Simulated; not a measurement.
# Lattice dynamics of NaF (model cell, started as layered BN type), part 3 of 3

Wanted: phonon frequencies of NaF (model cell, started as layered BN type) and what follows from them.

DFT PBEsol, scalar-relativistic, plane waves, PAW.

So far. Step 4 (Relaxing to small forces for the phonons): The forces vanish by symmetry and the pressure is 0.004 GPa, within the tolerances set. The cell now holds 15.04 Å³/atom. Step 5 (Modes at Γ): Before it was imposed, the acoustic sum rule was missed by 0.0028 eV/Å² and the charge sum rule by 6.6e-5 e. Small misses are needed for a sound result but don't prove that mesh and cutoff are converged. The lowest optical mode is real, 143 cm⁻¹. The relaxed cell has a = 3.892, c = 4.585 Å (conventional setting).

The structure was built from a prototype and need not be the compound's stable phase.

## (6) The dispersion

Stability and thermal properties need the whole zone. Linear response on a 3×3×2 q mesh gives force constants as far as a supercell of that size would, and the tensors from the zone-centre run are typed in so that the long-range dipole term is interpolated apart.

Contents of input.yaml:

```yaml
crystal:
  lattice:
    - [3.892162397, 3.0004e-06, 0.0]
    - [-1.9460837969, 3.3707100112, 0.0]
    - [0.0, 0.0, 4.5847091543]
  atoms:
    - { symbol: Na, position: [0.3333333333, 0.6666666667, 0.25] }
    - { symbol: Na, position: [0.6666666667, 0.3333333333, 0.75] }
    - { symbol: F, position: [0.6666666667, 0.3333333333, 0.25] }
    - { symbol: F, position: [0.3333333333, 0.6666666667, 0.75] }
kpoints:
  mp_grid: { grid: [6, 6, 4] }
hamiltonian:
  xc: pbesol
scf:
  occupations: { method: fixed }
output:
  eigenvalues: true
phonons:
  method: dfpt
  qmesh: [3, 3, 2]
  temperatures: { t_max: 1000, t_step: 50 }
  qpath:
    path:
      - [[0.0, 0.0, 0.0], [0.5, 0.0, 0.0], [0.33333333, 0.33333333, 0.0], [0.0, 0.0, 0.0], [0.0, 0.0, 0.5], [0.5, 0.0, 0.5], [0.33333333, 0.33333333, 0.5], [0.0, 0.0, 0.5]]
      - [[0.5, 0.0, 0.5], [0.5, 0.0, 0.0]]
      - [[0.33333333, 0.33333333, 0.5], [0.33333333, 0.33333333, 0.0]]
    npoints: 10
  non_analytic_term:
    high_frequency_dielectric_tensor: [[1.7476, 0.0, 0.0], [0.0, 1.7476, 0.0], [0.0, 0.0, 1.7538]]
    born_effective_charges:
      - { species: Na, tensor: [[0.9584, 0.0, 0.0], [0.0, 0.9584, 0.0], [0.0, 0.0, 1.0191]] }
      - { species: Na, tensor: [[0.9584, 0.0, 0.0], [0.0, 0.9584, 0.0], [0.0, 0.0, 1.0191]] }
      - { species: F, tensor: [[-0.9584, 0.0, 0.0], [0.0, -0.9584, 0.0], [0.0, 0.0, -1.0191]] }
      - { species: F, tensor: [[-0.9584, 0.0, 0.0], [0.0, -0.9584, 0.0], [0.0, 0.0, -1.0191]] }
    source: "zone-centre run at this cell"
```

Run with:

```sh
> dft run input.yaml --threads 4 --pin off --max-ram 7168MiB --backend cpu --events-out ev --progress --plain --runs-dir out
```

Numbers of over 12 decimals in the logs are rounded to 6 here.

Log:

```text
Warning: phonons: the dynamical matrix that this run interpolates holds no multipole term above the dipole-dipole one, and a site of this crystal is no centre of inversion, so its interpolated transverse optical and acoustic branches and sound speeds can stay off near Gamma, and the density of states and the thermodynamics with them. What a run solves at a wave vector of phonons.qpoints, Gamma apart, where the deck admits one, is free of this, and under fd what a larger phonons.supercell samples
[...]
Crystal: 4 atoms, lattice volume = 60.148 Å³
Basis set: ecut = 420 eV, 1179 PW (Γ), exchange–correlation on 54×54×64 points (8 copies of the dense FFT grid, shifted against one another)
Bands: 20, of which v1, the nominal top of the filled ones, is band 16 counted from 1 (15 counted from 0)
Symmetry: 24 space group operations
k-points: 21 of 144
[...]
SCF iter   1: F=—  HF=-4557.670219 eV  |F-HF|=—  |Δ(HF+E_count)|=         —  Δρ=1.00e-2  dr2=3.44e-2  ethr=1.77e-3  ⟨swp⟩=4.1  Hψ=1623  notcnv=0  defer=33
[...]
SCF iter   9: F=-4557.659417 eV  HF=-4557.659417 eV  |F-HF|=9.09e-13  |Δ(HF+E_count)|=  4.18e-11  Δρ=2.10e-8  dr2=1.55e-13  ethr=1.00e-12  ⟨swp⟩=7.0  Hψ=2026  notcnv=0
SCF 1 converged in 9 iterations: F = -4557.659417 eV  dr2 = 1.55e-13
[...]
NSCF: frozen V_eff on 21 k-points
[...]
DFPT response loops at q = (0, 0, 0) (fractional): preconditioner auto → none (the input reference at scf.mixing.eps_inf says where Resta's filter doesn't serve); β = 0.50; Broyden in place of MSR1
[...]
SCF converged after 9 iterations
Free energy (F): -4557.659417 eV
[...]
Internal energy: -4557.659417 eV  (E = F + TS)
E sigma→0 (E₀):  -4557.659417 eV
Fermi energy:    -0.371212 eV
[...]
--- Band table (eV; the first three rows and the last of 21) ---
  k-point 0: bands = [... 12 lower, -0.9600, -0.6569, -0.6569, -0.3712, 5.2023, 12.3534, 12.3699, 14.9917]
  k-point 1: bands = [... 12 lower, -0.9198, -0.7054, -0.7054, -0.6879, 5.8595, 9.6942, 15.1995, 15.1995]
  k-point 2: bands = [... 12 lower, -0.8167, -0.8167, -0.8167, -0.8167, 7.4807, 7.4807, 15.8938, 15.8938]
  k-point 20: bands = [... 12 lower, -1.0413, -1.0413, -0.5305, -0.5305, 9.7630, 9.7630, 12.2865, 12.2865]
--- Phonons (Γ-DFPT): 4 representative perturbations + reference (Σ response iterations 14) ---
  ASR residual: 2.864e-3 → 0.000e0 eV/Å²; symmetrization residual: 1.397e-6 eV/Å²
  ASR residual per site (eV/Å²): 2.86e-3 2.86e-3 2.54e-3 2.54e-3
[...]
--- Phonons (arbitrary-q DFPT): 6 irreducible q on the 3×3×2 mesh ---
  q = [0.0000, 0.0000, 0.0000] (star 1, of the zone-centre solve; hermiticity 3.58e-7, symmetrization 1.79e-7): -0.00 0.00 0.00 142.88 142.88 236.94 250.65 270.90 270.90 271.94 271.94 289.30
  q = [0.0000, 0.0000, -0.5000] (star 1, 4 solved perturbations in 162 linear systems a pass and spin channel, the states on 60 of 144 k-point pairs; hermiticity 1.02e-6, symmetrization 5.14e-7): 101.26 101.26 101.26 101.26 202.80 202.80 271.15 271.15 271.15 271.15 328.90 328.90
[...]
sum rule: each row above includes the acoustic sum rule's correction from the zone centre's row sums; it moved no ω² by more than (6.03 cm⁻¹)²
  mesh force constants: q→R imaginary residual 0.00e0; ASR residual 2.864e-3 → 0.000e0 eV/Å²; symmetrization residual 3.553e-15 eV/Å²
  interpolated dispersion: 94 rows × 12 modes
  density of states and harmonic sums: on the 18×18×14 q-mesh, interpolated from the force constants of a 3×3×2 supercell (with the dipole–dipole term of supplied tensors)
  largest difference from the sums on the solved wave vectors: F 3.07e-2 eV, S 4.51e-5 and C_V 1.42e-5 eV/K
  zero-point energy: 0.162390 eV/cell   skipped modes (ω ≤ 0): 3   left out of the sums: 5.51e-5 of the cell's modes: C_V's classical limit lies that fraction below 3 k_B per atom; for a crystal, a wire or a layer, F and S can be off by more, and a phonons.interpolated_qmesh denser along its periods is the remedy for the sampling
```

Elapsed: 2.2 min, on 4 threads of Arm Neoverse N1, shared host; peak memory 0.6 GiB; 7.2 min of CPU time.

This step gave:

```
sum-rule residual before enforcement                    : 0.002864 eV/Å²
lowest frequency on the path                            : 0 cm⁻¹
highest frequency on the path or at a solved wavevector : 395 cm⁻¹
mean frequency                                          : 218.3 cm⁻¹
Debye temperature (second moment)                       : 428 K
logarithmic mean frequency                              : 202 cm⁻¹
lowest mode on the q mesh (acoustic modes at Γ apart)   : 39.46 cm⁻¹
zero-point energy per atom                              : 40.6 meV
heat capacity at 300 K                                  : 22.60 J/(mol atoms K)
vibrational entropy at 300 K                            : 26.95 J/(mol atoms K)
```

Frequencies (cm⁻¹) solved at each irreducible wavevector; negative means imaginary. Frequencies by wavevector, by row:

```tsv
q in reciprocal lattice units	star	mode 1	mode 2	mode 3	mode 4	mode 10	mode 11	mode 12
0 0 0	1	0	0	0	142.9	271.9	271.9	289.3
0 0 -0.5	1	101.3	101.3	101.3	101.3	271.1	328.9	328.9
0 0.3333 0	6	39.5	98	145.7	172.1	273.2	280.4	349.4
0 0.3333 -0.5	6	125.7	125.7	160.8	160.8	267.5	322.8	322.8
0.3333 0.3333 0	2	92.2	154.6	154.6	202.6	270.9	270.9	280
0.3333 0.3333 -0.5	2	171.9	171.9	185.8	185.8	267.4	282.5	282.5
```

Interpolated from a 3×3×2 q mesh, with the LO-TO term (at Γ the limit along the path; where Γ stands inside the path, tables give the limit on arrival). The phonon branches at the labelled points (cm⁻¹):

```tsv
point	branch 1	branch 2	branch 3	branch 4	branch 9	branch 10	branch 11	branch 12
Γ	0	0	0	143	272	272	289	395
halfway	32	75	112	161	266	273	284	369
M	46	126	181	186	274	276	280	309
halfway	73	134	174	188	274	274	279	297
K	92	154	154	203	269	271	271	280
halfway	50	86	124	175	266	273	282	360
Γ	0	0	0	143	272	272	289	395
halfway	55	55	111	132	272	272	281	377
A	101	101	101	101	271	271	329	329
halfway	118	118	143	143	269	269	333	333
L	134	134	179	179	275	275	293	293
halfway	153	153	180	180	270	270	290	290
H	172	172	186	186	267	267	282	282
halfway	131	131	146	146	269	269	329	329
A	101	101	101	101	271	271	329	329
jump to L	134	134	179	179	275	275	293	293
halfway	81	138	172	182	259	271	300	309
M	46	126	181	186	274	276	280	309
jump to H	172	172	186	186	267	267	282	282
halfway	127	156	156	226	260	276	291	291
K	92	154	154	203	269	271	271	280
```

Tetrahedra on a 18×18×14 mesh, mean over bins of 5 cm-1. Interpolated from a 3×3×2 q mesh. Phonon density of states against wavenumber; read off at these points:

wavenumber (cm⁻¹), phonon density of states (1/cm⁻¹/cell) and a bar:
```
        2      0.000 
       12      0.000 
       22      0.002 
       32      0.004 #
       42      0.007 #
       58      0.012 ##
       68      0.014 ##
       78      0.016 ###
       88      0.018 ###
       98      0.020 ###
      108      0.022 ####
      118      0.026 ####
      128      0.034 #####
      138      0.034 ######
      152      0.035 ######
      162      0.037 ######
      172      0.047 ########
      182      0.053 #########
      192      0.034 ######
      202      0.038 ######
      212      0.042 #######
      218      0.060 ##########
      222      0.038 ######
      232      0.058 #########
      242      0.038 ######
      258      0.090 ###############
      268      0.167 ###########################
      272      0.185 ##############################
      278      0.039 ######
      282      0.058 #########
      288      0.042 #######
      298      0.022 ####
      308      0.020 ###
      318      0.018 ###
      328      0.015 ##
      338      0.013 ##
      352      0.010 ##
      362      0.009 #
      372      0.007 #
      382      0.005 #
      392      0.002
```

Phonopy on the run's constants, 17x17x13 mesh, Gaussian sigma 3.0 cm-1. Interpolated from a 3×3×2 q mesh. Partial phonon density of states against wavenumber; read off at these points; values in 1/cm⁻¹/cell:

```tsv
wavenumber (cm⁻¹)	F	Na
-10.0	0	0
0.0	4.7e-5	5.7e-5
10.0	1.3e-4	1.6e-4
20.0	7.5e-4	9.0e-4
30.0	0.00140	0.00170
40.0	0.00292	0.00354
50.0	0.00468	0.00572
60.0	0.00536	0.00658
70.0	0.00574	0.00713
80.0	0.00728	0.00916
90.0	0.00803	0.0102
100.0	0.00858	0.0112
110.0	0.00977	0.0130
120.0	0.0117	0.0160
130.0	0.0138	0.0196
140.0	0.0145	0.0214
150.0	0.0144	0.0222
160.0	0.0133	0.0224
170.0	0.0142	0.0282
180.0	0.0153	0.0351
185.3	0.0163	0.0373
190.0	0.0140	0.0290
200.0	0.0180	0.0186
210.0	0.0238	0.0164
217.4	0.0284	0.0249
220.0	0.0245	0.0238
230.0	0.0247	0.0285
240.0	0.0205	0.0224
250.0	0.0300	0.0263
260.0	0.0590	0.0560
268.2	0.0950	0.0812
270.0	0.0984	0.0785
280.0	0.0418	0.0151
290.0	0.0264	0.00766
300.0	0.0142	0.00684
310.0	0.0146	0.00845
320.0	0.00872	0.00574
330.0	0.00808	0.00567
340.0	0.00876	0.00648
350.0	0.00532	0.00409
360.0	0.00462	0.00361
370.0	0.00432	0.00345
380.0	0.00315	0.00256
390.0	0.00161	0.00132
400.0	4.0e-5	3.7e-5
410.0	0	0
```

Harmonic thermodynamic functions per atom, from the density of states. Interpolated from a 3×3×2 q mesh. Thermodynamic functions, by row:

```tsv
T (K)	F_vib (meV/atom)	S (J/mol-atom/K)	C_V (J/mol-atom/K)
0	40.6	0	0
50	40.35	1.632	3.764
100	38.25	6.836	12.03
200	25.06	18.24	20.13
300	1.43	26.95	22.6
400	-30.1	33.61	23.58
500	-67.78	38.92	24.05
600	-110.5	43.34	24.32
700	-157.4	47.1	24.48
800	-207.9	50.38	24.59
900	-261.7	53.28	24.66
1000	-318.3	55.88	24.71
```

Harmonic mean-square displacement, third of the trace. Interpolated from a 3×3×2 q mesh. Mean square displacements, by row:

```tsv
T (K)	Na1 U_eq (Å²)	Na2 U_eq (Å²)	F3 U_eq (Å²)	F4 U_eq (Å²)
0	0.00434	0.00434	0.0047	0.0047
100	0.00694	0.00694	0.00722	0.00722
300	0.01678	0.01678	0.01692	0.01692
600	0.0327	0.0327	0.0328	0.0328
```

Symmetry leaves 6 wavevectors to solve. The lowest mode among them, the acoustic zeros apart, lies at q = (0, 0.333, 0) and is real, 39.5 cm⁻¹.

## (7) Results

```json
{
 "space group after relaxation (within 0.01 Å)": "P6_3/mmc",
 "volume per atom": "15.0 Å³",
 "gap on the k-mesh": "5.57 eV",
 "highest optical mode at the zone centre (no LO-TO term)": "289 cm⁻¹",
 "top of the zone-centre spectrum with the field": "395 cm⁻¹",
 "lowest optical zone-centre mode": "143 cm⁻¹",
 "mean high-frequency dielectric constant": "1.75",
 "mean static dielectric constant": "3.93",
 "largest Born charge (third of the trace)": "0.979 e",
 "lowest mode on the q mesh (acoustic modes at Γ apart)": "39.5 cm⁻¹",
 "highest frequency on the path or at a solved wavevector": "395 cm⁻¹",
 "zero-point energy per atom": "40.6 meV",
 "heat capacity at 300 K": "22.6 J/(mol atoms K)",
 "vibrational entropy at 300 K": "27.0 J/(mol atoms K)",
 "Debye temperature (second moment)": "428 K",
 "imaginary modes on the 3×3×2 q mesh": "none"
}
```

The structure is a minimum as far as tested: no mode is imaginary at the 6 irreducible wavevectors of the 3×3×2 mesh, and the softest away from the acoustic zeros lies at 39 cm⁻¹. Without the field, the optical modes at Γ span 143 to 289 cm⁻¹. The highest mode in this list at Γ, 289.3 cm⁻¹, is mostly motion of F (77 % of the kinetic energy). With the macroscopic field of the longitudinal modes the top of the zone-centre spectrum lies at 395 cm⁻¹, against 289 cm⁻¹ without it. Lattice motion raises the mean dielectric constant from 1.750 to 3.929. The strongest infrared line is at 271 cm⁻¹. Averaged over orientations, the strongest Raman line at 532 nm and 300 K is at 272 cm⁻¹. The program warns that the interpolation holds no quadrupole term, so branches close to Γ can be off in this crystal. The starting cell was built on a prototype and not taken from a measurement, so the phase need not exist. These are harmonic frequencies at zero temperature: anharmonic shifts, linewidths and thermal expansion are left out.

[Logs are printed without paths, hosts, clocks, repeated set-up lines and the standing remarks that a program may print on its own settings, such as how far it seeks lower states.]

[Hosts, paths, dates, database ids (printed as entryN), source tags and the programs' standing remarks are cut or masked in the printed files.]
